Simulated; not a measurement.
# Liquid K2CO3 at 1190 K (108 atoms): cost and accuracy of settings, part 2 of 2

Aim: see how far forces, energy, pressure and gap of liquid K2CO3 at 1190 K (108 atoms) move when the settings change, and what each change costs. A setting counts as converged where the r.m.s. difference of forces stays under 1 % of the r.m.s. force.

Kohn-Sham DFT, PBE, PAW (set soft_2), plane waves.

The cell: 18 C, 54 O and 36 K. The network of bonds at the start is that of the classical potential that made the cell. Sampling is at Γ alone, for a cell whose shortest periodic width is 13 Å.

So far. Step 6 (Functional r2SCAN (500 eV)): Forces differ from the reference by 233 meV/Å r.m.s., 9.5 % of their size; the pressure by -1.9 GPa and the gap by +0.52 eV. It took 98 s and 11 cycles; the reference's time can't be set against it, since the two runs asked for unlike analyses. Step 7 (With basis.xc_grid = 3 and …): Forces differ from the reference by 0.008 meV/Å r.m.s., 3.0e-4 % of their size, well within a tolerance of 1 %.

## 9. The reference in detail

The comparisons rest on this run, so its electronic structure is set out here.

Neighbours are counted within 3.58 Å (O-K), 1.73 Å (O-C).

Length of the force by element and coordination:

```tsv
element	coordination	atoms	mean length of the force (eV/Å)	spread	least	most
C	all	18	4.84	1.90	0.715	8.27
K	all	36	0.626	0.294	0.235	1.31
K	5	6	0.574	0.257	0.241	1.06
K	6	18	0.651	0.335	0.235	1.20
K	7	7	0.554	0.113	0.413	0.725
K	8	3	0.742	0.410	0.364	1.31
K	10	2	0.640	0.0216	0.618	0.661
O	all	54	4.19	3.05	0.330	12.6
O	3	1	9.42	0	9.42	9.42
O	4	7	2.78	1.61	0.864	6.25
O	5	26	4.48	3.11	0.891	12.6
O	6	16	4.18	3.17	0.855	11.7
O	7	4	3.51	2.64	0.330	7.53
```

Löwdin charges by element and coordination (they lack the spilled electrons, 0.057 e an atom on average):

```tsv
element	coordination	atoms	mean charge (e)	spread	least	most
C	all	18	0.646	0.0281	0.588	0.696
K	all	36	0.846	0.0142	0.820	0.874
K	5	6	0.848	0.0112	0.830	0.866
K	6	18	0.842	0.015	0.820	0.863
K	7	7	0.847	0.0121	0.832	0.866
K	8	3	0.849	0.0091	0.836	0.858
K	10	2	0.863	0.0117	0.851	0.874
O	all	54	-0.665	0.0434	-0.757	-0.573
O	3	1	-0.594	0	-0.594	-0.594
O	4	7	-0.684	0.0495	-0.734	-0.573
O	5	26	-0.662	0.0381	-0.713	-0.586
O	6	16	-0.668	0.0464	-0.757	-0.595
O	7	4	-0.666	0.0331	-0.702	-0.616
```

States in the cell by windows of 1 eV, zero at the Fermi level; the larger projections on atomic orbitals stand beside the total:

```tsv
from (eV)	to (eV)	total	O p	K s	C p	K p
-18	-16	0.0	0.0	0.0	0.0	0.0
-16	-15	11.1	0.0	0.0	0.0	11.0
-15	-14	97.5	0.6	0.3	0.2	96.4
-14	-13	89.1	0.7	0.2	0.1	87.9
-13	-12	18.2	0.3	0.0	0.0	17.8
-12	-9	0.0	0.0	0.0	0.0	0.0
-9	-8	20.6	11.2	0.6	0.2	0.3
-8	-7	31.8	18.4	0.6	5.2	0.4
-7	-6	86.8	55.5	0.9	17.8	0.6
-6	-5	4.8	3.0	0.0	1.2	0.0
-5	-4	0.0	0.0	0.0	0.0	0.0
-4	-3	21.1	20.1	0.5	0.0	0.1
-3	-2	103.2	99.0	1.6	0.2	0.4
-2	-1	23.6	22.8	0.2	0.1	0.1
-1	0	30.6	29.9	0.1	0.0	0.0
0	1	1.5	1.4	0.0	0.0	0.0
1	2	3.1	0.2	2.2	0.1	0.0
2	3	14.9	1.7	9.0	1.2	0.1
3	4	31.6	4.3	13.6	4.0	0.2
4	5	49.9	4.9	12.7	4.8	0.1
```

With fixed occupations the program's Fermi level is the highest filled level; weight inside the gap is the broadening of levels at its edges.

Between -26 and -18 eV lie 108 more states.

The stored curve holds about 648 of the 720 electrons; the rest, give or take the few that broadening carries across the Fermi level, lie in deeper levels below its range.

The levels nearest the highest filled one (over half full), pooled over k-points and spins:

```tsv
level less the highest filled one (eV)	occupation
-0.483	2
-0.454	2
-0.432	2
-0.343	2
-0.300	2
0	2
1.32	0
1.95	0
2.33	0
2.38	0
2.49	0
2.64	0
```

Electrostatic potential energy in the ab plane at fractional z = 0.264, with atoms of C and O and K within 0.2 Å of it. With pseudopotentials it is smooth inside the atoms' cores, unlike the true potential.

Ten even steps from '0' (-39 eV) to '9' (9 eV), each cell a mean:
```
8410047899999999999999862003789999999
8400037899999999999999876457899999999
8753478999999999999999888889999999889
9988889999999999999999999999999875127
9999999999999999999988999999866200138
9999999988778899999988899999412100589
9999999974225899999988999999867767899
9999999974225899999999999999999999999
9999999988778899999989999999999999999
9999999999999999999999999999999999999
9999998668999888889999999999999999999
9999994004898755788999999999999999999
9999997336998644688888888899999999999
9999999999998777888886323689999999999
9999888899999999999872000479999988999
9988533478999999999984102589998435899
9987200058999999889988767889995002899
9997410268999984126899988999998547999
9999877789999971003799999999999999999
9999999999999986400159999999999999999
9999999999999999830159999888888899999
9999999999999999998899998888888889999
9998899999999999999999987667888899999
8865678999999999999999863114788999999
```
Columns run along a (13.0 Å; values clipped at the 3rd and 97th percentile), rows up along b (13.0 Å). Atoms in or near the plane, at fractional coordinates: C at (0.44, 0.23), O at (0.50, 0.16), C at (0.88, 0.78), O at (0.86, 0.31), O at (0.21, 0.51), K at (0.09, 0.95), K at (0.16, 0.30), K at (0.62, 0.38).

Valence density in the ab plane at fractional z = 0.264, with atoms of C and O and K within 0.2 Å of it. It is the smooth field of the valence electrons, not physical close to the nuclei.

Ten steps, logarithmic in the rise over the least value, from '0' (0.0 e/Å³) to '9' (6.6 e/Å³), each cell a mean:
```
3688863100000000000000257886410000001
3688864100000000000000135664200001111
3466642001110000000000001211100124554
3212110000110000000000000011223357886
3100000001110000000000000023566677875
1000000023443100000111100125788776643
0000000146775310001122110024666555321
0001100146776310012343210001222222210
0012211123443100013454310000011111100
0112222222111000012343210000001110000
0011235665311222211111100000001111000
0000247997422455421000000000001233211
0000136886423566521001232100001345431
0000013343211344310125776420001244421
0000223211000111110147888631012344311
0013577641000112221136787521135786421
0014788852001123443112444210147998521
0013688742001346664311000000135776310
0001344320001346777542100000012332100
1100000000000134689963100000000110001
1100000000000012579973100000001111001
0000000000000001245532000110012221100
0011100000000000011110023443111221000
1345531000000000000000246876311110000
```
Columns run along a (13.0 Å), rows up along b (13.0 Å). Atoms in or near the plane, at fractional coordinates: C at (0.44, 0.23), O at (0.50, 0.16), C at (0.88, 0.78), O at (0.86, 0.31), O at (0.21, 0.51), K at (0.09, 0.95), K at (0.16, 0.30), K at (0.62, 0.38).

Mean Löwdin charges: C +0.65, K +0.85, O -0.67 e (they miss 0.85 % of the electrons, so they add up to more than the cell's charge). The largest share in the top eV of filled states is O p (99 % of the projected weight), and in the lowest eV of empty states K s (76 % of the projected weight).

## 10. Structure statistics

These statistics describe the geometry on which the runs were made.

Density 1.9 g/cm³, 20.13 Å³ an atom.

g(r), total and by pair (bins of 0.2 Å):

```tsv
r (Å)	total	O-O	O-K	O-C	K-K	K-C	C-C
1.10	0.86	0.00	0.00	5.15	0.00	0.00	0.00
1.30	4.04	0.00	0.00	24.20	0.00	0.00	0.00
1.50	0.07	0.00	0.00	0.44	0.00	0.00	0.00
1.70	0.00	0.00	0.00	0.00	0.00	0.00	0.00
1.90	0.00	0.00	0.00	0.00	0.00	0.00	0.00
2.10	0.99	3.96	0.00	0.00	0.00	0.00	0.00
2.30	0.71	2.63	0.16	0.00	0.00	0.00	0.00
2.50	0.38	0.10	1.05	0.00	0.00	0.00	0.00
2.70	1.04	0.00	3.01	0.00	0.00	0.35	0.00
2.90	1.15	0.14	2.80	0.00	0.32	1.27	0.00
3.10	1.10	0.07	2.09	0.09	0.84	2.52	0.00
3.30	1.11	0.33	1.55	0.08	0.60	3.85	0.00
3.50	0.91	0.63	1.09	0.29	1.08	1.98	0.00
3.70	0.93	1.00	0.55	0.19	1.73	2.33	0.39
3.90	0.88	0.66	0.85	0.58	1.48	1.50	0.00
4.10	0.94	0.86	0.75	1.00	1.35	1.35	0.33
4.30	0.95	0.90	0.98	0.73	1.15	1.15	0.56
4.50	1.02	1.06	1.07	1.10	1.31	0.33	1.03
4.70	1.05	1.11	0.89	1.65	0.96	0.36	1.94
4.90	1.08	1.33	0.91	1.67	0.83	0.23	1.56
5.10	1.07	1.47	0.79	1.34	1.08	0.46	1.64
5.30	1.01	1.40	0.70	1.27	1.33	0.38	0.94
5.50	0.93	1.25	0.63	1.35	0.66	0.58	1.42
5.70	0.97	0.99	0.90	1.17	1.04	0.41	2.47
5.90	1.12	1.06	0.95	1.43	1.15	1.16	1.53
6.10	1.08	1.27	0.91	1.25	0.86	1.04	1.56
6.30	0.99	0.96	1.07	1.01	0.77	1.04	0.95
```

Bonds by pair of elements; cutoffs follow the first minimum of g(r), held within bounds set by covalent radii, and pairs that aren't listed don't count as bonded:

```tsv
pair A-B	cutoff (Å)	bonds	mean length (Å)	spread (Å)	shortest (Å)	B about A	A about B
O-K	3.58	231	3.01	0.292	2.38	4.28	6.42
O-C	1.73	54	1.27	0.057	1.17	1	3
```

How many atoms have how many bonded neighbours:

```tsv
element	mean	3	4	5	6	7	8	10
C	3	18	0	0	0	0	0	0
K	6.42	0	0	6	18	7	3	2
O	5.28	1	7	26	16	4	0	0
```

First main peaks of g(r), for some of the pairs, lie near 2.2 Å (O-O), 2.8 Å (O-K), 1.3 Å (O-C), 3.3 Å (K-C) and 4.7 Å (C-C). With the cutoffs above, all C atoms have 3, 50 % of K atoms have 6 and 48 % of O atoms have 5 bonded neighbours.

The surroundings of K88, picked at random, nearest first, numbered as they follow in the input and with coordinates relative to it.

```tsv
atom	x	y	z	distance (Å)	bonds	Löwdin charge (e)	Fx	Fy	Fz (eV/Å)
K88	0.00	0.00	0.00	0.00	6	0.86	0.10	-0.17	-0.19
O35	-2.77	0.49	0.76	2.92	4	-0.68	1.25	-0.45	0.47
O10	2.44	1.59	-0.19	2.92	4	-0.72	-0.71	-0.40	0.30
O8	0.56	-2.71	1.29	3.05	7	-0.62	1.91	0.75	1.08
O32	0.85	-2.24	-2.26	3.30	4	-0.68	-1.09	1.04	1.90
C33	-3.22	0.63	-0.45	3.32	3	0.64	-2.07	0.06	2.90
O34	-2.82	1.67	-1.07	3.45	5	-0.68	0.92	0.49	-2.55
O6	-1.30	-3.28	0.31	3.54	6	-0.71	0.43	-0.67	-0.31
C5	-0.05	-3.56	0.62	3.61	3	0.63	-1.71	-0.17	-2.84
K80	-2.79	-1.90	1.53	3.71	8	0.84	-0.98	0.51	0.70
C9	2.85	1.95	-1.39	3.72	3	0.66	-2.90	2.67	1.60
K101	0.85	-1.51	3.34	3.77	6	0.83	0.62	-0.08	1.02
```

The column of bonds counts only the pairs O-K within 3.58 Å, O-C within 1.73 Å; other neighbours, such as metal atoms beside each other in a compound, aren't counted, and periodic images can show an atom twice.

## 11. Summary of results

- free energy per atom: -838.3959 eV/atom
- pressure: 3.88 GPa
- r.m.s. force component: 2.456 eV/Å
- gap (highest filled to lowest empty level): 1.318 eV
- wall time of the 6 DFT runs: 11 min

In words: No finished run tests a higher cutoff or a denser k-mesh on its own, so convergence there is open. Of the numerical variants, basis.xc_grid = 3 and scf.convergence.dr2_threshold = 1e-08 (3.0e-4 %) stays within 1 % of the reference. Among the changes of functional, dispersion, potentials or spin set against this reference, functional r2SCAN (500 eV) moves the forces most, by 233 meV/Å r.m.s. (9.5 %).

In the run with charge -1 (smearing 0.025 eV, spin polarised): the moment of 0.75 μB falls short of a whole electron because smearing spreads the odd electron over both spins. In the reference run: the highest filled and lowest empty levels differ by 1.32 eV (at Γ alone); a semilocal functional tends to put such gaps too low. In a disordered cell it changes from sample to sample and from frame to frame. With the cutoffs above, all C atoms have 3, 50 % of K atoms have 6 and 48 % of O atoms have 5 bonded neighbours.

Caveats: In the spin-polarised runs the search for a state of lower energy was switched off. The force components of 2.5 eV/Å r.m.s. hold both thermal displacement and the mismatch between the potential that made the cell and DFT. The pressure of 3.9 GPa is that of one thermal frame, in which the classical model's bond lengths enter as well as the volume, without the kinetic term. Charged cells carry a uniform neutralising background, with no correction for images.

Wall times in the study that this comes from, which may hold more runs than are used here (SCF and DOS, K2CO3, 108 atoms, k-mesh 1×1×1), all on 4 threads of Arm Neoverse V2, shared host:

| level | charge | cutoff | runs | wall time |
| --- | --- | --- | --- | --- |
| PBE | 0 | 420 eV | 2 | 47 to 50 s each |
| PBE, spin-polarised | -1 | 420 eV | 1 | 2.2 min |
| r2SCAN | 0 | 500 eV | 2 | 98 s to 1.8 min each |
| r2SCAN+rVV10 | 0 | 500 eV | 1 | 4 min |

[Logs are printed without paths, hosts, clocks, repeated set-up lines and the standing remarks that a program may print on its own settings, such as how far it seeks lower states.]

[Hosts, paths, dates, database ids (printed as entryN), source tags and the programs' standing remarks are cut or masked in the printed files.]
